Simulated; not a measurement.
## Stack of 1T-MnCl2 under 1T-ZrS2, unshifted in a perpendicular field

Wanted: the out-of-plane response of the stack of 1T-MnCl2 under 1T-ZrS2, unshifted. A positive field points along +c.

Calculated with an electronic-structure code; plane-wave DFT, PBE-D3(BJ), built-in PAW, in the first sound run; inputs show where later runs differ.

This is a report of a sequence of runs, with most program output left out.

### Step 1. Set-up

The cell holds 6 atoms: 2 Cl, 1 Mn, 2 S and 1 Zr. Its edges and angles: a = 3.700 Å, b = 3.700 Å, c = 26.160 Å, α = 90.0°, β = 90.0°, γ = 120.0°. Regions: layer 1: 1T-MnCl2, 3 atoms (2 Cl and 1 Mn); layer 2: 1T-ZrS2, 3 atoms (2 S and 1 Zr). Vacuum lies along c.

### Step 2. Relaxation

The starting cell is a guess, so the in-plane lattice and the atoms are relaxed first, with the slab cut off from its images along the normal. The program lengthens the vector along the normal by itself, so c and the volume that it reports differ from the typed ones.

input.yaml reads:

```yaml
crystal:
  lattice:
    - [3.7, 0.0, 0.0]
    - [-1.85, 3.204293994, 0.0]
    - [0.0, 0.0, 26.1595386706]
  atoms:
    - { symbol: Cl, position: [0.6666666667, 0.3333333333, 0.3440427644] }
    - { symbol: Mn, position: [0.0, 0.0, 0.3814810114], spin: 4.0 }
    - { symbol: Cl, position: [0.3333333333, 0.6666666667, 0.4189192584] }
    - { symbol: S, position: [0.6666666667, 0.3333333333, 0.5355115286] }
    - { symbol: Zr, position: [0.0, 0.0, 0.5957343821] }
    - { symbol: S, position: [0.3333333333, 0.6666666667, 0.6559572356] }
  periodic: [true, true, false]
magnetization:
  spin_polarized: true
kpoints:
  mp_grid: { grid: [12, 12, 1] }
hamiltonian:
  xc: pbe
  dispersion: d3bj
scf:
  occupations: { method: fermi_dirac, width: 0.05 }
  convergence: { dr2_threshold: 1.0e-09 }
relax:
  f_tol: 0.004
  max_steps: 90
  cell: {}
output:
  write_potential: true
  write_density: true
  volumetric_format: npy
```

Started as:

```
dft run input.yaml --threads 4 --pin off --max-ram 6144MiB --backend cpu --events-out ev --progress --plain --runs-dir out
```

It took 2.9 min on 4 threads of Arm Neoverse V2, shared host; peak memory 1.1 GiB.

Relaxation path:

| step | energy less that of the first step (eV) | largest force component (eV/Å) | volume (Å³) |
| --- | --- | --- | --- |
| 1 | 0.0000 | 3.6576 | 475.65 |
| 2 | -1.2829 | 1.4521 | 478.07 |
| 3 | -1.5623 | 0.2576 | 459.59 |
| 4 | -1.5799 | 0.1830 | 463.50 |
| 5 | -1.5812 | 0.1168 | 461.12 |
| 6 | -1.5850 | 0.0088 | 462.56 |
| 7 | -1.5851 | 0.0044 | 462.71 |
| 8 | -1.5851 | 0.0007 | 462.68 |
| 9* | -1.5847 | 0.0007 | 462.68 |

Relaxation steps marked * repeat the geometry before them on a plane-wave basis chosen anew for their cell, so energy and pressure can jump there.

The run keeps the 6 symmetry operations that it works with, so distortions that break them were not tested.

| cell as run | before | after | change |
| --- | --- | --- | --- |
| a (Å) | 3.700 | 3.649 | -1.4 % |
| b (Å) | 3.700 | 3.649 | -1.4 % |

The atoms that moved most (Å, along periodic axes as changes of fractional coordinates times the final cell, across vacuum about the mean position):

| atom | dx | dy | dz | length |
| --- | --- | --- | --- | --- |
| Cl1 | 0.000 | 0.000 | -0.525 | 0.525 |
| Cl3 | 0.000 | 0.000 | 0.313 | 0.313 |
| S4 | 0.000 | 0.000 | 0.224 | 0.224 |
| Zr5 | 0.000 | 0.000 | 0.103 | 0.103 |
| Mn2 | 0.000 | 0.000 | -0.100 | 0.100 |
| S6 | 0.000 | 0.000 | -0.014 | 0.014 |

The relaxed structure:

```cif
data_structure
_symmetry_space_group_name_H-M 'P 1'
_symmetry_Int_Tables_number 1
_cell_length_a 3.6492
_cell_length_b 3.6492
_cell_length_c 40.1191
_cell_angle_alpha 90.000
_cell_angle_beta 90.000
_cell_angle_gamma 120.000
_cell_volume 462.68
loop_
_atom_site_label
_atom_site_type_symbol
_atom_site_fract_x
_atom_site_fract_y
_atom_site_fract_z
_atom_site_occupancy
Cl1 Cl 0.66667 0.33333 0.21124 1
Mn2 Mn 0.00000 0.00000 0.24624 1
Cl3 Cl 0.33333 0.66667 0.28096 1
S4 S 0.66667 0.33333 0.35476 1
Zr5 Zr 0.00000 0.00000 0.39102 1
S6 S 0.33333 0.66667 0.42736 1
```

This step gave:

```yaml
total_moment: 5.000 μB
site_moments: 0.1202, 4.360, 0.1197, 5.89e-4, 0.001633, 4.85e-4 μB
```

Site moment by atom:

| atom | site moment (μB) |
| --- | --- |
| Cl1 | 0.12 |
| Mn2 | 4.36 |
| Cl3 | 0.12 |
| S4 | 0.00 |
| Zr5 | 0.00 |
| S6 | 0.00 |

The lattice constant a goes from 3.700 to 3.649 Å.

### Step 3. Single point, field 0

A sawtooth potential applies the field, turning back in the middle of the vacuum. With the dipole correction the typed value is the field outside the slab. The induced dipole is small, so the SCF threshold is tight.

The cell differs from the one that the last finished run ended in (c 40.119 → 26.670 Å).

input.yaml reads:

```yaml
crystal:
  lattice:
    - [3.6491990364, 0.0, 0.0]
    - [-1.8245995182, 3.160299069, 0.0]
    - [0.0, 0.0, 26.6704307057]
  atoms:
    - { symbol: Cl, position: [0.6666666667, 0.3333333333, 0.3374523681], spin: 0.12 }
    - { symbol: Mn, position: [0.0, 0.0, 0.390097096], spin: 4.36 }
    - { symbol: Cl, position: [0.3333333333, 0.6666666667, 0.4423261998], spin: 0.12 }
    - { symbol: S, position: [0.6666666667, 0.3333333333, 0.5533361075] }
    - { symbol: Zr, position: [0.0, 0.0, 0.6078768557] }
    - { symbol: S, position: [0.3333333333, 0.6666666667, 0.6625476319] }
magnetization:
  spin_polarized: true
kpoints:
  mp_grid: { grid: [18, 18, 1] }
  band_path:
    path: [[0, 0, 0], [0.5, 0, 0], [0.33333333, 0.33333333, 0], [0, 0, 0]]
    npoints: 16
hamiltonian:
  xc: pbe
  dispersion: d3bj
scf:
  occupations: { method: fermi_dirac, width: 0.05 }
  convergence: { dr2_threshold: 1.0e-10 }
efield:
  axis: 3
  dipole_correction: true
  ramp_position: 0.97
  ramp_width: 0.06
  amplitude: 0
output:
  dos: { projected: true, e_range: [-6, 5] }
  bader: true
  write_potential: true
  write_density: true
  volumetric_format: npy
  elf: true
```

Run time: 57 s. Hardware: 4 threads; peak memory 1.2 GiB; 3.7 min of CPU time.

Numbers from this step:

```yaml
dipole_along_the_normal: -0.005363 e·Å
gap_along_the_path: 1.030 eV
step_between_the_vacuum_levels: 0.08414 eV
ionisation_energy_upper_face: 6.343 eV
electron_affinity_upper_face: 5.312 eV
ionisation_energy_lower_face: 6.258 eV
gap_the_smaller_of_path_and_mesh: 1.030 eV
```

Running mean over a fixed 2.5 Å (it still follows the layers) of the planar mean; the ramp of the sawtooth is left out. Table of electron's electrostatic potential energy less the Fermi level by z:

z (Å), electron's electrostatic potential energy less the Fermi level (eV) and a bar from the least value:
```
      3.5       5.73 ##############################
      4.0       5.73 ##############################
      4.5       5.73 ##############################
      5.0       5.73 ##############################
      5.5       5.73 ##############################
      6.0       5.72 ##############################
      6.5       5.66 ##############################
      7.0       5.34 #############################
      7.5       3.96 ##########################
      8.0       1.72 ######################
      8.5      -0.33 #################
      9.0      -2.66 #############
      9.5      -5.08 ########
     10.0      -5.88 ######
     10.5      -5.88 ######
     11.0      -5.82 ######
     11.5      -4.28 #########
     12.0      -1.75 ##############
     12.5       0.20 ##################
     13.0       1.61 #####################
     13.5       1.76 ######################
     14.0       0.30 ###################
     14.5      -2.09 ##############
     15.0      -5.54 #######
     15.5      -8.22 #
     16.0      -8.82 
     16.5      -8.77 
     17.0      -7.95 ##
     17.5      -4.96 ########
     18.0      -1.57 ###############
     18.5       0.90 ####################
     19.0       3.20 #########################
     19.5       4.98 ############################
     20.0       5.65 ##############################
     20.5       5.78 ##############################
     21.0       5.81 ##############################
     21.5       5.82 ##############################
     22.0       5.82 ##############################
     22.5       5.82 ##############################
     23.0       5.82 ##############################
     23.5       5.82 ##############################
```

The density of states has structure finer than the step of the table below, so its rows give means over 0.25 eV, whole bins alone (the curve runs from -6 to 2.49 eV). Peaks (eV: height): total -5.170: 44.9, -4.430: 14.5, -3.630: 13.1, -3.080: 11.8, -2.970: 11.9, -2.500: 11.2, 2.080: 13.0; up -5.170: 43.5, -4.540: 9.29, -4.430: 12.7, -3.660: 7.79, -2.500: 8.91, -2.170: 8.32, -0.730: 8.11; down -3.900: 7.78, -3.520: 9.74, -3.080: 8.60, -2.720: 6.48, -2.640: 7.56, 1.500: 6.57, 2.080: 12.2.

The density of states by energy, zero at the Fermi level of the run, which the smearing sets inside the gap; means over each step; values in states/eV a cell:

| energy (eV) | total | up | down |
| --- | --- | --- | --- |
| -5.75 | 1.07 | 1.07 | 0 |
| -5.50 | 2.42 | 1.89 | 0.531 |
| -5.25 | 6.76 | 5.50 | 1.26 |
| -5.00 | 3.79 | 1.19 | 2.59 |
| -4.75 | 4.30 | 1.60 | 2.70 |
| -4.50 | 6.17 | 4.47 | 1.69 |
| -4.25 | 5.89 | 3.83 | 2.06 |
| -4.00 | 5.47 | 2.64 | 2.83 |
| -3.75 | 9.62 | 4.73 | 4.89 |
| -3.50 | 9.82 | 3.41 | 6.40 |
| -3.25 | 5.61 | 1.91 | 3.70 |
| -3.00 | 8.74 | 4.11 | 4.63 |
| -2.75 | 8.38 | 3.47 | 4.91 |
| -2.50 | 7.22 | 5.13 | 2.09 |
| -2.25 | 5.58 | 4.90 | 0.683 |
| -2.00 | 5.58 | 4.51 | 1.07 |
| -1.75 | 4.32 | 2.14 | 2.17 |
| -1.50 | 2.89 | 1.44 | 1.45 |
| -1.25 | 2.63 | 1.52 | 1.10 |
| -1.00 | 2.56 | 1.46 | 1.10 |
| -0.75 | 6.35 | 6.18 | 0.165 |
| -0.50 | 0.537 | 0.535 | 0.00162 |
| -0.25 | 0 | 0 | 0 |
| 0.00 | 0 | 0 | 0 |
| 0.25 | 0 | 0 | 0 |
| 0.50 | 0.442 | 0.222 | 0.220 |
| 0.75 | 1.34 | 0.669 | 0.675 |
| 1.00 | 1.77 | 0.885 | 0.884 |
| 1.25 | 4.12 | 1.39 | 2.73 |
| 1.50 | 4.62 | 0.938 | 3.68 |
| 1.75 | 3.69 | 0.662 | 3.03 |
| 2.00 | 6.89 | 0.690 | 6.20 |
| 2.25 | 2.41 | 1.03 | 1.38 |

Projected DOS per atom over height of the atomic layer and energy from the Fermi level. Layers: Cl Mn Cl S Zr S from below.

Ten even steps from '_' (0.00 states/eV) to '@' (4.14 states/eV), each cell a mean:
```
__--____==__
__@@____::__
__++____--__
__..____==__
________::__
____________
____________
____________
::**::______
______::__::
______--__--
__==__::__--
__@@__..__..
::::::==::==
--__--------
**..++::..--
==..--::::--
--::--......
--::--....__
==..==______
....::______
____..______
```
Columns: height of the atomic layer (Å) from 9 to 17.7 (not evenly spaced); rows upwards: energy from the Fermi level (eV) from -5.96 to 2.5.

Projected DOS per atom, spin up over height of the atomic layer and energy from the Fermi level. Layers: Cl Mn Cl S Zr S from below.

Ten even steps from '0' (0.00 states/eV) to '9' (3.99 states/eV), each cell a mean:
```
000020
000010
000010
000020
000010
000000
000000
000000
262000
000101
000101
040101
090000
020212
000111
101111
101111
222000
121000
212000
101000
001000
```
Columns: height of the atomic layer (Å) from 9 to 17.7 (not evenly spaced); rows upwards: energy from the Fermi level (eV) from -5.96 to 2.5.

Projected DOS per atom, spin down over height of the atomic layer and energy from the Fermi level. Layers: Cl Mn Cl S Zr S from below.

Ten even steps from '_' (0.00 states/eV) to '@' (4.13 states/eV), each cell a mean:
```
__--____::__
__@@____..__
__++____..__
__..____::__
________..__
____________
____________
____________
____________
______..__..
______..__..
______..__..
____________
..__..::..::
::__::......
==__==..__..
::__::......
______..____
..__::______
::__::______
____________
____________
```
Columns: height of the atomic layer (Å) from 9 to 17.7 (not evenly spaced); rows upwards: energy from the Fermi level (eV) from -5.96 to 2.5.

Deep bands are left out, so band numbers here count from the lowest band kept and differ from the log's. Electronic bands along the path, in eV, zero at the Fermi level of the run, which the smearing sets inside the gap; # counts the bands kept:

| point | up #14 | up #16 | up #17 | up #18 | down #11 | down #12 | down #13 | down #14 |
| --- | --- | --- | --- | --- | --- | --- | --- | --- |
| Γ | -0.62 | -0.53 | -0.53 | 1.08 | -0.61 | -0.61 | 1.08 | 1.08 |
| halfway | -1.46 | -0.88 | -0.66 | 0.89 | -1.46 | -1.07 | 0.89 | 1.34 |
| M | -1.77 | -0.67 | -0.61 | 0.50 | -1.75 | -1.54 | 0.51 | 1.14 |
| halfway | -2.14 | -0.81 | -0.73 | 1.22 | -2.41 | -1.84 | 1.22 | 1.45 |
| K | -2.11 | -0.87 | -0.83 | 1.83 | -2.43 | -2.19 | 1.77 | 1.84 |
| halfway | -2.03 | -0.88 | -0.79 | 1.50 | -2.15 | -1.11 | 1.49 | 1.62 |
| Γ | -0.62 | -0.53 | -0.53 | 1.08 | -0.61 | -0.61 | 1.08 | 1.08 |

Spin density in the ca plane at fractional y = 0.000, with atoms of Mn and Zr within 0.2 Å of it.

Ten even steps from '0' (0.0 e/Å³) to '9' (7.4 e/Å³), each cell a mean:
```
00000003641000000000000000000000000000000000
00000000110000000000000000000000000000000000
00000000000000000000000000000000000000000000
00000000000000000000000000000000000000000000
00000000000000000000000000000000000000000000
00000000000000000000000000000000000000000000
00000000000000000000000000000000000000000000
00000000000000000000000000000000000000000000
00000001320000000000000000000000000000000000
00000004961000000000000000000000000000000000
```
Columns run along c (16.0 Å, from fractional 0.28 to 0.88 of the cell), rows up along a (3.6 Å). Atoms in or near the plane, at fractional coordinates: Mn at (0.39, 0.00), Zr at (0.61, 0.00).

ELF in the ca plane at fractional y = 0.000, with atoms of Mn and Zr within 0.2 Å of it. It is the smooth field of the valence electrons, not physical close to the nuclei.

Ten even steps from '0' (0.00) to '9' (0.87), each cell a mean:
```
00000000000137984100000000016857830000000000
00000000011113542111000012213788512321000000
00000001345421111355300136652233246653100000
00000013678752114787610158886311478876310000
00000024788863115888720268987423689987420000
00000024688862115788620168987412588886420000
00000012467631112566410147874211257765210000
00000000123212321233100024432566324432000000
00000000001125763110000001115888821110000000
00000000000137995100000000017724930000000000
```
Columns run along c (16.0 Å, from fractional 0.20 to 0.80 of the cell), rows up along a (3.6 Å). Atoms in or near the plane, at fractional coordinates: Mn at (0.39, 0.00), Zr at (0.61, 0.00).

Electrostatic potential energy in the ca plane at fractional y = 0.000, with atoms of Mn and Zr within 0.2 Å of it. With pseudopotentials it is smooth inside the atoms' cores, unlike the true potential.

Values in eV, 6 rows by 16 columns, each cell a mean:
```
  5   5   5   5   5   5   5   1 -34 -30   2   5   4  -5 -47 -30
  5   5   5   5   5   5   5   2  -6  -5   2   5   4  -1 -14  -7
  5   5   5   5   5   5   4   0   1   1   0   4   3  -1   0   0
  5   5   5   5   5   5   4   1   1   1   1   4   3  -1  -2  -1
  5   5   5   5   5   5   5   2 -14 -12   2   5   4  -1 -25 -14
  5   5   5   5   5   5   5   0 -40 -36   1   5   4  -7 -50 -34
```
Columns run along c (16.0 Å, from fractional 0.06 to 0.66 of the cell; values clipped at the 3rd and 97th percentile), rows up along a (3.6 Å). Atoms in or near the plane, at fractional coordinates: Mn at (0.39, 0.00), Zr at (0.61, 0.00).

The gap is 1.03 eV, with the valence edge 6.34 eV and the conduction edge 5.31 eV under the upper vacuum level.

### Step 4. Single point, field 0.1 V/Å

Edit input.yaml of step 3 so:

```diff
@@ -30,6 +30,4 @@
   ramp_width: 0.06
-  amplitude: 0
+  amplitude: 0.1
 output:
-  dos: { projected: true, e_range: [-6, 5] }
-  bader: true
   write_potential: true
@@ -37,2 +35 @@
   volumetric_format: npy
-  elf: true
```

Run time: 48 s. Hardware: 4 threads; peak memory 1.2 GiB.

The dipole is 0.0505 e·Å, 0.0558 e·Å from its value without field, and the gap 1.105 eV.

### Step 5. Atoms held, field -0.1 V/Å

Edit input.yaml of step 4 so:

```diff
@@ -30,3 +30,3 @@
   ramp_width: 0.06
-  amplitude: 0.1
+  amplitude: -0.1
 output:
```

Wall time 49 s (4 threads); peak memory 1.2 GiB.

The dipole is -0.0613 e·Å, -0.0559 e·Å from its value without field, and the gap 0.895 eV.

### Step 6. Atoms held, field 0.2 V/Å

Edit input.yaml of step 5 so:

```diff
@@ -30,3 +30,3 @@
   ramp_width: 0.06
-  amplitude: -0.1
+  amplitude: 0.2
 output:
```

It took 49 s on 4 threads; peak memory 1.2 GiB; 3.2 min of CPU time.

The dipole is 0.106 e·Å, 0.112 e·Å from its value without field, and the gap 1.113 eV.

### Step 7. Single point, field -0.2 V/Å

Edit input.yaml of step 6 so:

```diff
@@ -30,3 +30,3 @@
   ramp_width: 0.06
-  amplitude: 0.2
+  amplitude: -0.2
 output:
```

Wall time 49 s (4 threads); peak memory 1.2 GiB.

The dipole is -0.117 e·Å, -0.112 e·Å from its value without field, and the gap 0.757 eV.

### Step 8. Atoms held, field 0.35 V/Å

Edit input.yaml of step 7 so:

```diff
@@ -30,4 +30,6 @@
   ramp_width: 0.06
-  amplitude: -0.2
+  amplitude: 0.35
 output:
+  dos: { projected: true, e_range: [-6, 5] }
+  bader: true
   write_potential: true
@@ -35 +37,2 @@
   volumetric_format: npy
+  elf: true
```

It took 62 s on 4 threads; peak memory 1.2 GiB.

The dipole is 0.190 e·Å, 0.195 e·Å from its value without field, and the gap 1.115 eV.

### Step 9. Response, atoms held

This step: plane-wave DFT, PBE-D3(BJ), built-in PAW; response to a field along the normal, atoms held.

The dipoles give the slope, and the difference of two potentials shows where the field is screened.

Numbers from this step:

| Property | Result |
| --- | --- |
| equivalent conductor thickness p/(ε₀AE) | 8.768 Å |
| distance between the outer atoms | 8.670 Å |

Table of dipole of the cell by applied field:

| applied field (V/Å) | dipole of the cell (e·Å) |
| --- | --- |
| -0.200 | -0.117 |
| -0.100 | -0.0613 |
| 0.000 | -0.00536 |
| 0.100 | 0.0505 |
| 0.200 | 0.106 |
| 0.350 | 0.190 |

The total moment stays at 5.00 μB for applied field from -0.2 to 0.35 V/Å.

[end of part 1 of 2]

[Logs are printed without paths, hosts, clocks, repeated set-up lines and the standing remarks that a program may print on its own settings, such as how far it seeks lower states.]

[Hosts, paths, dates, database ids (printed as entryN), source tags and the programs' standing remarks are cut or masked in the printed files.]

[Maps of the electrostatic potential energy from the program leave out the sawtooth potential of an applied field or a dipole correction, so their vacuum need not be flat; planar profiles and work functions include it.]
